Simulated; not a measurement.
# The 2H-WSTe bilayer (2H stacking) between two gates, part 2 of 2

How do the bands of the 2H-WSTe bilayer (2H stacking) follow a displacement field between two gates?

Plane-wave DFT, PBE-D3(BJ), built-in PAW.

So far, gap along the path (eV): step 3 (gated layer, displacement field 0, start network) 0.112; step 4 (displacement field 0.543 V/nm) 0.0888; step 5 (displacement field 1.09 V/nm) 0.0694; step 6 (displacement field 2.17 V/nm) 0.0382.

### Step 7. Gated layer, displacement field 4.34 V/nm

Contents of input.yaml:

```yaml
crystal:
  lattice:
    - [3.3250437666, 0.0, 0.0]
    - [-1.6625218833, 2.8795723706, 0.0]
    - [0.0, 0.0, 50.4816778812]
  atoms:
    - { symbol: Te, position: [0.3333333333, 0.6666666667, 0.4021260951] }
    - { symbol: W, position: [0.0, 0.0, 0.4401567056] }
    - { symbol: S, position: [0.3333333333, 0.6666666667, 0.4696298567] }
    - { symbol: Te, position: [0.0, 0.0, 0.5303453163] }
    - { symbol: W, position: [0.3333333333, 0.6666666667, 0.5684165419] }
    - { symbol: S, position: [0.0, 0.0, 0.5978739049] }
  periodic: [true, true, false]
  symmetry: { detect: true }
kpoints:
  mp_grid: { grid: [24, 24, 1] }
  band_path:
    path: [[0, 0, 0], [0.5, 0, 0], [0.33333333, 0.33333333, 0], [0, 0, 0]]
    npoints: 16
hamiltonian:
  xc: pbe
  dispersion: d3bj
scf:
  occupations: { method: fermi_dirac, width: 0.02585 }
  convergence: { dr2_threshold: 1.0e-10 }
output:
  forces: true
  eigenvalues: true
  dos: { projected: true, e_range: [-3, 3], de: 0.01 }
  write_potential: true
  write_density: true
  volumetric_format: npy
  elf: true
external_charges:
  - { charge: 0, barrier: 10, axis: 3, height: 34.682, sigma: 0.25 }
  - { charge: -0.022979, axis: 3, height: 36.182, sigma: 0.5 }
  - { charge: 0, barrier: 10, axis: 3, height: 15.8, sigma: 0.25 }
  - { charge: 0.022979, axis: 3, height: 14.3, sigma: 0.5 }
```

Started as:

```sh
$ dft run input.yaml --threads 4 --pin off --max-ram 6144MiB --backend cpu --events-out ev --progress --plain --runs-dir out
```

Elapsed: 51 s, on 4 threads of AMD EPYC 9R14 (Zen 4), shared host; peak memory 1.6 GiB.

Running mean over a fixed 2.7 Å (it still follows the layers) of the planar mean; beyond a gate it holds the 10 eV model barrier. Table of electron's electrostatic potential energy less the Fermi level by z:

| z (Å) | electron's electrostatic potential energy less the Fermi level (eV) |
| --- | --- |
| 4 | 11.1 |
| 5 | 11.1 |
| 6 | 11.1 |
| 7 | 11.1 |
| 8 | 11.1 |
| 9 | 11.1 |
| 10 | 11.1 |
| 11 | 11.1 |
| 12 | 11.1 |
| 13 | 11.1 |
| 14 | 11.2 |
| 15 | 9.42 |
| 16 | 6.05 |
| 17 | 2.87 |
| 18 | 1.95 |
| 19 | -0.416 |
| 20 | -3.32 |
| 21 | -7.77 |
| 22 | -10.7 |
| 23 | -10.7 |
| 24 | -4.28 |
| 25 | -1.28 |
| 26 | -0.654 |
| 27 | -4.26 |
| 28 | -8.40 |
| 29 | -9.85 |
| 30 | -6.31 |
| 31 | 0.0533 |
| 32 | 4.88 |
| 33 | 6.45 |
| 34 | 9.33 |
| 35 | 13.5 |
| 36 | 17.2 |
| 37 | 17.8 |
| 38 | 17.8 |
| 39 | 17.8 |
| 40 | 17.8 |
| 41 | 17.8 |
| 42 | 17.8 |
| 43 | 17.8 |
| 44 | 17.8 |
| 45 | 17.8 |
| 46 | 17.8 |

There is no gap.

### Step 8. The series together

This step: plane-wave DFT, PBE-D3(BJ), built-in PAW; response to a displacement field between two gates.

The potential behind each gate is read from every run and counted from the uncharged case.

This step gave:

```
electrostatic distance between the gates : 9.661 Å
geometric distance between the gates     : 21.88 Å
```

Electron's potential behind the upper gate less behind the lower, less the value without field. The step of the electron's potential energy between the gates by displacement field D/eps0:

| displacement field D/eps0 (V/nm) | step of the electron's potential energy between the gates (eV) |
| --- | --- |
| 0.00 | 0 |
| 0.54 | 0.536 |
| 1.09 | 1.07 |
| 2.17 | 2.12 |
| 4.34 | 4.20 |

The smaller of the gaps on the path and on the k-mesh, counted as 0 under 0.03 eV. Table of gap by displacement field D/eps0:

| displacement field D/eps0 (V/nm) | gap (eV) |
| --- | --- |
| 0.00 | 0.112 |
| 0.54 | 0.0888 |
| 1.09 | 0.0694 |
| 2.17 | 0.0382 |
| 4.34 | 0 |

By hand: 4.34 V/nm over the 21.88 Å between the sheets would give 9.50 V in vacuum; the run has 4.20 V, as over 9.67 Å.

### Step 9. A changed input

This step: plane-wave DFT, PBE-D3(BJ), built-in PAW.

An input spoilt on purpose, to show how the run answers: it repeats the earlier run at 0.543 V/nm with scf.occupations from method: fermi_dirac, width: 0.02585 removed, and scf.max_iter set to 60.

input.yaml, the sections that differ from step 7:

```yaml
scf:
  convergence: { dr2_threshold: 1.0e-10 }
  max_iter: 60
output:
  forces: true
  eigenvalues: true
  write_potential: true
  write_density: true
  volumetric_format: npy
external_charges:
  - { charge: 0, barrier: 10, axis: 3, height: 34.682, sigma: 0.25 }
  - { charge: -0.002872, axis: 3, height: 36.182, sigma: 0.5 }
  - { charge: 0, barrier: 10, axis: 3, height: 15.8, sigma: 0.25 }
  - { charge: 0.002872, axis: 3, height: 14.3, sigma: 0.5 }
# crystal, kpoints, hamiltonian: as in step 7
```

Elapsed: 0.04 s, on 4 threads; peak memory 0.032 GiB.

The input was rejected at the start.

The program's message: “Error: YAML parse error: `scf.occupations.method` is required: fixed only where the cell keeps a band gap throughout the run, explicit beside scf.occupations.values (under evaluate: without them), els …”

The fault put into the input: no occupation method.

### Step 10. Varying the input

An input spoilt on purpose, to show how the run answers: it repeats the earlier run at 0.543 V/nm with kpoints.mp_grid.kspacing to 0.3, and scf.max_iter set to 50.

Changes to input.yaml since step 9:

```diff
@@ -15,3 +15,3 @@
 kpoints:
-  mp_grid: { grid: [24, 24, 1] }
+  mp_grid: { grid: [24, 24, 1], kspacing: 0.3 }
   band_path:
@@ -23,4 +23,5 @@
 scf:
+  occupations: { method: fermi_dirac, width: 0.02585 }
   convergence: { dr2_threshold: 1.0e-10 }
-  max_iter: 60
+  max_iter: 50
 output:
```

Run time: 0.08 s. Hardware: 4 threads; peak memory 0.1 GiB.

The input was rejected at the start.

The program's message: “Error: invalid value for `kpoints.mp_grid.kspacing`: mutually exclusive with `grid` — set one or the other”

The fault put into the input: a mesh and a spacing both set.

### Step 11. Outcome

| Quantity | Value |
| --- | --- |
| gap with uncharged gates | 0.112 eV |
| electrostatic distance between the gates | 9.66 Å |
| geometric distance between the gates | 21.9 Å |
| gap at 4.34 V/nm | none |

What this shows: The gap of 0.11 eV is closed at 4.3 V/nm. The layers screen the field: the voltage is that of a vacuum gap 12.2 Å narrower than the real distance. The gates are charged sheets behind model barriers, not atoms. Gaps are the smaller of those on the path and on the mesh; band edges between these points would make them smaller still. Spin-orbit coupling is left out, which matters for the bands of elements this heavy.

[Logs are printed without paths, hosts, clocks, repeated set-up lines and the standing remarks that a program may print on its own settings, such as how far it seeks lower states.]

[Hosts, paths, dates, database ids (printed as entryN), source tags and the programs' standing remarks are cut or masked in the printed files.]

[Maps of the electrostatic potential energy from the program leave out the sawtooth potential of an applied field or a dipole correction, so their vacuum need not be flat; planar profiles and work functions include it.]
